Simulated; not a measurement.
# 3-layer 2H-MoTe2 (2H stacking) in a perpendicular field

Wanted: the out-of-plane response of the 3-layer 2H-MoTe2 (2H stacking). A positive field points along +c.

Main program and level: unnamed code; plane-wave DFT, PBE-D4, built-in PAW, in the first sound run; inputs show where later runs differ.

Report form: the programs' logs are mostly left out.

**1. The structure**

The cell holds 9 atoms: 6 Te and 3 Mo. Its edges and angles: a = 3.550 Å, b = 3.550 Å, c = 35.922 Å, α = 90.0°, β = 90.0°, γ = 120.0°. Regions: layer 1: 2H-MoTe2, 3 atoms (2 Te and 1 Mo); layer 2: 2H-MoTe2, 3 atoms (2 Te and 1 Mo); layer 3: 2H-MoTe2, 3 atoms (2 Te and 1 Mo). Vacuum lies along c.

As a file:

```cif
data_structure
_symmetry_space_group_name_H-M 'P 1'
_symmetry_Int_Tables_number 1
_cell_length_a 3.5500
_cell_length_b 3.5500
_cell_length_c 35.9223
_cell_angle_alpha 90.000
_cell_angle_beta 90.000
_cell_angle_gamma 120.000
_cell_volume 392.06
loop_
_atom_site_label
_atom_site_type_symbol
_atom_site_fract_x
_atom_site_fract_y
_atom_site_fract_z
_atom_site_occupancy
Te1 Te 0.33333 0.66667 0.25054 1
Mo2 Mo 0.00000 0.00000 0.30307 1
Te3 Te 0.33333 0.66667 0.35560 1
Te4 Te 0.00000 0.00000 0.44747 1
Mo5 Mo 0.33333 0.66667 0.50000 1
Te6 Te 0.00000 0.00000 0.55253 1
Te7 Te 0.33333 0.66667 0.64440 1
Mo8 Mo 0.00000 0.00000 0.69693 1
Te9 Te 0.33333 0.66667 0.74946 1
```

**2. Relaxing the slab**

The starting cell is a guess, so the in-plane lattice and the atoms are relaxed first, with the slab cut off from its images along the normal. The program lengthens the vector along the normal by itself, so c and the volume that it reports differ from the typed ones.

File input.yaml:

```yaml
crystal:
  lattice:
    - [3.55, 0.0, 0.0]
    - [-1.775, 3.0743901834, 0.0]
    - [0.0, 0.0, 35.9223078919]
  atoms:
    - { symbol: Te, position: [0.3333333333, 0.6666666667, 0.2505406954] }
    - { symbol: Mo, position: [0.0, 0.0, 0.3030721564] }
    - { symbol: Te, position: [0.3333333333, 0.6666666667, 0.3556036174] }
    - { symbol: Te, position: [0.0, 0.0, 0.447468539] }
    - { symbol: Mo, position: [0.3333333333, 0.6666666667, 0.5] }
    - { symbol: Te, position: [0.0, 0.0, 0.552531461] }
    - { symbol: Te, position: [0.3333333333, 0.6666666667, 0.6443963826] }
    - { symbol: Mo, position: [0.0, 0.0, 0.6969278436] }
    - { symbol: Te, position: [0.3333333333, 0.6666666667, 0.7494593046] }
  periodic: [true, true, false]
kpoints:
  mp_grid: { grid: [12, 12, 1] }
hamiltonian:
  xc: pbe
  dispersion: d4
scf:
  occupations: { method: fermi_dirac, width: 0.05 }
  convergence: { dr2_threshold: 1.0e-09 }
relax:
  f_tol: 0.004
  max_steps: 90
  cell: {}
output:
  write_potential: true
  write_density: true
  volumetric_format: npy
```

The run is started by

```bash
$ dft run input.yaml --threads 8 --pin off --max-ram 12288MiB --backend cpu --events-out ev --progress --plain --runs-dir out
```

Elapsed: 2.8 min, on 8 threads of Arm Neoverse V1, shared host; peak memory 2.5 GiB; 22 min of CPU time.

Relaxation path:

```
step  energy less that of the first step (eV)  largest force component (eV/Å)  volume (Å³)
   1                                   0.0000                          1.0985       650.97
   2                                   0.2624                          1.8533       632.73
   3                                  -0.3246                          0.2525       630.95
   4                                  -0.3444                          0.0730       634.02
   5                                  -0.3482                          0.0579       631.86
   6                                  -0.3503                          0.0068       633.36
   7                                  -0.3504                          0.0009       633.36
  8*                                  -0.3492                          0.0009       633.36
```

Relaxation steps marked * repeat the geometry before them on a plane-wave basis chosen anew for their cell, so energy and pressure can jump there. Relaxation step 2 was tried and not accepted.

The run keeps the 12 symmetry operations that it works with, so distortions that break them were not tested.

```
cell as run  before  after  change
      a (Å)   3.550  3.502  -1.4 %
      b (Å)   3.550  3.502  -1.4 %
```

The atoms that moved most (Å, along periodic axes as changes of fractional coordinates times the final cell, across vacuum about the mean position):

```
atom     dx     dy      dz  length
 Te9  0.000  0.000  -0.282   0.282
 Te1  0.000  0.000   0.282   0.282
 Mo2  0.000  0.000   0.210   0.210
 Mo8  0.000  0.000  -0.210   0.210
 Te3  0.000  0.000   0.139   0.139
 Te7  0.000  0.000  -0.139   0.139
 Te6  0.000  0.000  -0.072   0.072
 Te4  0.000  0.000   0.072   0.072
```

The lattice constant a goes from 3.550 to 3.502 Å.

**3. Single point, field 0**

A sawtooth potential applies the field, turning back in the middle of the vacuum. With the dipole correction the typed value is the field outside the slab. The induced dipole is small, so the SCF threshold is tight.

The cell differs from the one that the last finished run ended in (c 59.645 → 35.357 Å).

File input.yaml:

```yaml
crystal:
  lattice:
    - [3.5016601552, 0.0, 0.0]
    - [-1.7508300776, 3.0325266498, 0.0]
    - [0.0, 0.0, 35.3574657333]
  atoms:
    - { symbol: Te, position: [0.3333333333, 0.6666666667, 0.2545431301] }
    - { symbol: Mo, position: [0.0, 0.0, 0.3058533537] }
    - { symbol: Te, position: [0.3333333333, 0.6666666667, 0.3572351766] }
    - { symbol: Te, position: [0.0, 0.0, 0.4486561213] }
    - { symbol: Mo, position: [0.3333333333, 0.6666666667, 0.5] }
    - { symbol: Te, position: [0.0, 0.0, 0.5513438787] }
    - { symbol: Te, position: [0.3333333333, 0.6666666667, 0.6427648234] }
    - { symbol: Mo, position: [0.0, 0.0, 0.6941466463] }
    - { symbol: Te, position: [0.3333333333, 0.6666666667, 0.7454568699] }
kpoints:
  mp_grid: { grid: [18, 18, 1] }
  band_path:
    path: [[0, 0, 0], [0.5, 0, 0], [0.33333333, 0.33333333, 0], [0, 0, 0]]
    npoints: 16
hamiltonian:
  xc: pbe
  dispersion: d4
scf:
  occupations: { method: fermi_dirac, width: 0.02585 }
  convergence: { dr2_threshold: 1.0e-10 }
efield:
  axis: 3
  dipole_correction: true
  ramp_position: 0.97
  ramp_width: 0.06
  amplitude: 0
output:
  dos: { projected: true, e_range: [-6, 5] }
  bader: true
  write_potential: true
  write_density: true
  volumetric_format: npy
  elf: true
```

Elapsed: 50 s, on 8 threads; peak memory 2.4 GiB; 6.5 min of CPU time.

Numbers from this step:

```yaml
dipole_along_the_normal: -3.99e-6 e·Å
gap_along_the_path: 0.7408 eV
smallest_direct_gap_along_the_path: 1.111 eV
ionisation_energy_upper_face: 4.653 eV
electron_affinity_upper_face: 3.913 eV
gap_the_smaller_of_path_and_mesh: 0.7408 eV
```

Running mean over a fixed 2.5 Å (it still follows the layers) of the planar mean; the ramp of the sawtooth is left out. Table of electron's electrostatic potential energy less the Fermi level by z:

```
z (Å)  electron's electrostatic potential energy less the Fermi level (eV)
    4                                                                 4.29
    5                                                                 4.29
    6                                                                 4.22
    7                                                                 3.09
    8                                                                0.583
    9                                                                -2.90
   10                                                                -7.41
   11                                                                -8.80
   12                                                                -5.93
   13                                                                -1.61
   14                                                               -0.258
   15                                                               -0.180
   16                                                                -3.56
   17                                                                -7.87
   18                                                                -8.66
   19                                                                -5.32
   20                                                                -1.17
   21                                                               -0.399
   22                                                               -0.494
   23                                                                -4.22
   24                                                                -8.24
   25                                                                -8.42
   26                                                                -4.64
   27                                                               -0.540
   28                                                                 1.97
   29                                                                 4.09
   30                                                                 4.28
   31                                                                 4.29
```

The density of states has structure finer than the step of the table below, so its rows give means over 0.25 eV, whole bins alone (the curve runs from -6 to 2.35 eV). Peaks (eV: height): -3.900: 22.0, -3.630: 34.6, -2.310: 16.1, -1.780: 15.6, 0.970: 19.9, 1.250: 18.3, 1.310: 19.9.

Table of density of states by energy, zero at the Fermi level of the run, which the smearing sets inside the gap; means over each step:

```
energy (eV)  density of states (states/eV a cell)
      -5.75                                  3.54
      -5.50                                  5.24
      -5.25                                  10.7
      -5.00                                  8.35
      -4.75                                  4.21
      -4.50                                  3.90
      -4.25                                  5.34
      -4.00                                  9.02
      -3.75                                  9.57
      -3.50                                  7.69
      -3.25                                  7.13
      -3.00                                  8.42
      -2.75                                  7.59
      -2.50                                  6.26
      -2.25                                  11.8
      -2.00                                  11.2
      -1.75                                  11.0
      -1.50                                  9.88
      -1.25                                  6.95
      -1.00                                  9.82
      -0.75                                  7.96
      -0.50                                  1.90
      -0.25                                0.0311
       0.00                                     0
       0.25                                0.0111
       0.50                                  1.67
       0.75                                  7.34
       1.00                                  10.9
       1.25                                  14.7
       1.50                                  9.13
       1.75                                  8.74
       2.00                                  8.24
```

Projected DOS per atom over height of the atomic layer and energy from the Fermi level. Layers: Te Mo Te Te Mo Te Te Mo Te from below.

Values in states/eV, 22 rows by 9 columns, each cell a mean:
```
0.45 0.76 0.58 0.60 0.90 0.60 0.58 0.76 0.45
0.64 1.45 0.75 0.69 1.45 0.69 0.75 1.45 0.64
0.81 2.63 0.58 0.60 2.36 0.60 0.58 2.63 0.81
0.56 2.70 0.45 0.48 2.60 0.48 0.45 2.70 0.56
0.19 1.05 0.23 0.23 1.24 0.23 0.23 1.05 0.19
0.01 0.05 0.02 0.02 0.09 0.02 0.02 0.05 0.01
0.00 0.00 0.00 0.00 0.00 0.00 0.00 0.00 0.00
0.06 0.36 0.18 0.21 0.41 0.21 0.18 0.36 0.06
0.58 1.74 0.71 0.68 1.82 0.68 0.71 1.74 0.58
0.65 1.50 0.39 0.38 1.16 0.38 0.39 1.50 0.65
0.89 1.68 0.87 0.86 1.79 0.86 0.87 1.68 0.89
1.12 1.59 1.05 1.05 1.63 1.05 1.05 1.59 1.12
0.79 1.17 0.86 0.86 1.31 0.86 0.86 1.17 0.79
0.65 1.21 0.67 0.64 1.25 0.64 0.67 1.21 0.65
0.80 0.98 0.75 0.78 0.98 0.78 0.75 0.98 0.80
1.10 0.93 0.80 0.90 0.91 0.90 0.80 0.93 1.10
0.97 0.84 0.95 0.80 0.67 0.80 0.95 0.84 0.97
0.55 0.43 0.54 0.63 0.53 0.63 0.54 0.43 0.55
0.56 0.41 0.41 0.52 0.43 0.52 0.41 0.41 0.56
1.17 0.90 1.16 0.96 0.69 0.96 1.16 0.90 1.17
0.59 0.54 0.92 0.98 0.65 0.98 0.92 0.54 0.59
0.32 0.25 0.46 0.45 0.28 0.45 0.46 0.25 0.32
```
Columns: height of the atomic layer (Å) from 9 to 26.4 (not evenly spaced); rows upwards: energy from the Fermi level (eV) from -5.96 to 2.32.

The electronic bands at the labelled points (eV, zero at the Fermi level of the run, which the smearing sets inside the gap):

```
  point  band 66  band 67  band 68  band 69  band 70  band 71  band 72  band 73
      Γ    -1.35    -1.31    -0.44    -0.36     2.54     2.54     2.60     2.60
halfway    -1.47    -1.43    -1.30    -1.26     0.86     1.03     1.25     1.51
      M    -1.34    -0.93    -0.78    -0.65     0.93     0.96     0.98     1.13
halfway    -2.09    -0.87    -0.74    -0.65     0.86     0.93     0.98     1.38
      K    -2.26    -0.68    -0.57    -0.46     0.65     0.65     0.66     0.82
halfway    -1.33    -1.17    -1.09    -1.04     0.48     0.72     1.03     1.26
      Γ    -1.35    -1.31    -0.44    -0.36     2.54     2.54     2.60     2.60
```

Electrostatic potential energy in the ca plane at fractional y = 0.667, with atoms of Te and Mo within 0.2 Å of it. With pseudopotentials it is smooth inside the atoms' cores, unlike the true potential.

Ten even steps from '0' (-16 eV) to '9' (20 eV), each cell a mean:
```
77777777777777777666665433456666667654224566
77777777777777777666665432456666677654113566
77777777777777776655555544455555666665334555
77777777777777776520014555542001466666555420
77777777777777776227831566522783156766665200
77777777777777765169970466516998156776665100
77777777777777765149960466514996156776665100
77777777777777776412303566530231366666665300
77777777777777776642245555554224566665445543
```
Columns run along c (16.0 Å, from fractional 0.05 to 0.51 of the cell; values clipped at the 3rd and 97th percentile), rows up along a (3.5 Å). Atoms in or near the plane, at fractional coordinates: Te at (0.25, 0.33), Te at (0.36, 0.33), Mo at (0.50, 0.33).

ELF in the ca plane at fractional y = 0.667, with atoms of Te and Mo within 0.2 Å of it. It is the smooth field of the valence electrons, not physical close to the nuclei.

Values, 5 rows by 16 columns, each cell a mean:
```
0.00 0.00 0.00 0.00 0.00 0.04 0.20 0.34 0.19 0.20 0.32 0.23 0.15 0.61 0.51 0.40
0.00 0.00 0.00 0.00 0.03 0.25 0.51 0.49 0.31 0.24 0.49 0.48 0.19 0.52 0.54 0.31
0.00 0.00 0.00 0.01 0.17 0.71 0.58 0.23 0.42 0.35 0.30 0.42 0.40 0.16 0.32 0.53
0.00 0.00 0.00 0.01 0.22 0.77 0.51 0.12 0.39 0.34 0.20 0.32 0.45 0.09 0.25 0.57
0.00 0.00 0.00 0.00 0.07 0.47 0.64 0.47 0.39 0.30 0.49 0.56 0.26 0.38 0.49 0.34
```
Columns run along c (16.0 Å, from fractional 0.05 to 0.51 of the cell), rows up along a (3.5 Å). Atoms in or near the plane, at fractional coordinates: Te at (0.25, 0.33), Te at (0.36, 0.33), Mo at (0.50, 0.33).

Valence density in the ca plane at fractional y = 0.667, with atoms of Te and Mo within 0.2 Å of it. It is the smooth field of the valence electrons, not physical close to the nuclei.

Ten steps, logarithmic in the rise over the least value, from '0' (0 e/Å³) to '9' (15 e/Å³), each cell a mean:
```
00000000000000000011122223222111100112332221
00000000000000000011111233221111000112332211
00000000000000000112222222222221100112222222
00000000000000001234432222223443210011222234
00000000000000001357863211235786321001112367
00000000000000002479984211237998421000112478
00000000000000002369973211236997421000112468
00000000000000001246643221234664311001122346
00000000000000000123322222222332110011222223
```
Columns run along c (16.0 Å, from fractional 0.05 to 0.51 of the cell), rows up along a (3.5 Å). Atoms in or near the plane, at fractional coordinates: Te at (0.25, 0.33), Te at (0.36, 0.33), Mo at (0.50, 0.33).

The gap is 0.74 eV, with the valence edge 4.65 eV and the conduction edge 3.91 eV under the upper vacuum level. Spin-orbit coupling, left out in this run, matters for the bands of elements this heavy.

**4. Atoms held, field 0.1 V/Å**

Changes to input.yaml since step 3:

```diff
@@ -31,6 +31,4 @@
   ramp_width: 0.06
-  amplitude: 0
+  amplitude: 0.1
 output:
-  dos: { projected: true, e_range: [-6, 5] }
-  bader: true
   write_potential: true
@@ -38,2 +36 @@
   volumetric_format: npy
-  elf: true
```

Elapsed: 45 s, on 8 threads; peak memory 2.2 GiB.

The dipole is 0.111 e·Å, and the gap 0.726 eV.

**5. Atoms held, field -0.1 V/Å**

Changes to input.yaml since step 4:

```diff
@@ -31,3 +31,3 @@
   ramp_width: 0.06
-  amplitude: 0.1
+  amplitude: -0.1
 output:
```

Run time: 45 s. Hardware: 8 threads; peak memory 2.2 GiB; 5.9 min of CPU time.

The dipole is -0.111 e·Å, and the gap 0.726 eV.

**6. Single point, field 0.2 V/Å**

Changes to input.yaml since step 5:

```diff
@@ -31,3 +31,3 @@
   ramp_width: 0.06
-  amplitude: -0.1
+  amplitude: 0.2
 output:
```

Elapsed: 46 s, on 8 threads; peak memory 2.2 GiB.

The dipole is 0.223 e·Å, and the gap 0.689 eV.

**7. Atoms held, field -0.2 V/Å**

Changes to input.yaml since step 6:

```diff
@@ -31,3 +31,3 @@
   ramp_width: 0.06
-  amplitude: 0.2
+  amplitude: -0.2
 output:
```

Wall time 46 s (8 threads); peak memory 2.2 GiB; 6 min of CPU time.

The dipole is -0.223 e·Å, and the gap 0.689 eV.

**8. Single point, field 0.35 V/Å**

Changes to input.yaml since step 7:

```diff
@@ -31,4 +31,6 @@
   ramp_width: 0.06
-  amplitude: -0.2
+  amplitude: 0.35
 output:
+  dos: { projected: true, e_range: [-6, 5] }
+  bader: true
   write_potential: true
@@ -36 +38,2 @@
   volumetric_format: npy
+  elf: true
```

Elapsed: 55 s, on 8 threads; peak memory 2.4 GiB; 7.1 min of CPU time.

The dipole is 0.390 e·Å, and the gap 0.610 eV.

(Continued in part 2 of 2.)

[Logs are printed without paths, hosts, clocks, repeated set-up lines and the standing remarks that a program may print on its own settings, such as how far it seeks lower states.]

[Hosts, paths, dates, database ids (printed as entryN), source tags and the programs' standing remarks are cut or masked in the printed files.]

[Maps of the electrostatic potential energy from the program leave out the sawtooth potential of an applied field or a dipole correction, so their vacuum need not be flat; planar profiles and work functions include it.]

[The density of states shown here was stored with 400 of the rows of the run's finer table, so its peaks can read low, often by over a quarter, or be missed, and its means over a window can be off by a tenth or more.]
